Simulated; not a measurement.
```
W2NCl2 MXene bilayer (AA) in a perpendicular field
1.0
     2.92118    0.00000    0.00000
    -1.46059    2.52981    0.00000
     0.00000    0.00000   34.27925
Cl W N
4 4 2
Direct
  0.33333 0.66667 0.26255
  0.66667 0.33333 0.45502
  0.33333 0.66667 0.54498
  0.66667 0.33333 0.73745
  0.66667 0.33333 0.31709
  0.33333 0.66667 0.40060
  0.66667 0.33333 0.59940
  0.33333 0.66667 0.68291
  0.00000 0.00000 0.35883
  0.00000 0.00000 0.64117
# method: plane-wave DFT, PBE-D3(BJ), built-in PAW (and 3 further levels or steps)
# program: unnamed code
# settings of one run: cutoff 420 eV, 18×18×1 k-mesh, smearing width 0.02585 eV, 2 layers, stack W2NCl2 MXene bilayer (AA), PAW set soft 2
# cost: 11 runs, 6.7 min in all on 4 threads of AMD EPYC 9R14 (Zen 4), shared host (the runs of this entry)
# notes: The program’s warnings: xc potential rough in thin density. There is no gap over 0.03 eV, with or without the field. The first relaxation ran with spin and lost its moment, and the later runs have none; other magnetic states were not tried. Spin-orbit coupling is left out, which matters for the bands of elements this heavy. The MXene’s terminations sit over the metal atoms of its far layer; the site over carbon or nitrogen, which some compounds prefer, was not run.
# gap without field: none
# work function, upper face: 3.89 eV
# equivalent conductor thickness, atoms held: 18.2 Å
# equivalent conductor thickness, atoms relaxed: 18.3 Å
```

[Logs are printed without paths, hosts, clocks, repeated set-up lines and the standing remarks that a program may print on its own settings, such as how far it seeks lower states.]

[Hosts, paths, dates, database ids (printed as entryN), source tags and the programs' standing remarks are cut or masked in the printed files.]

[Maps of the electrostatic potential energy from the program leave out the sawtooth potential of an applied field or a dipole correction, so their vacuum need not be flat; planar profiles and work functions include it.]
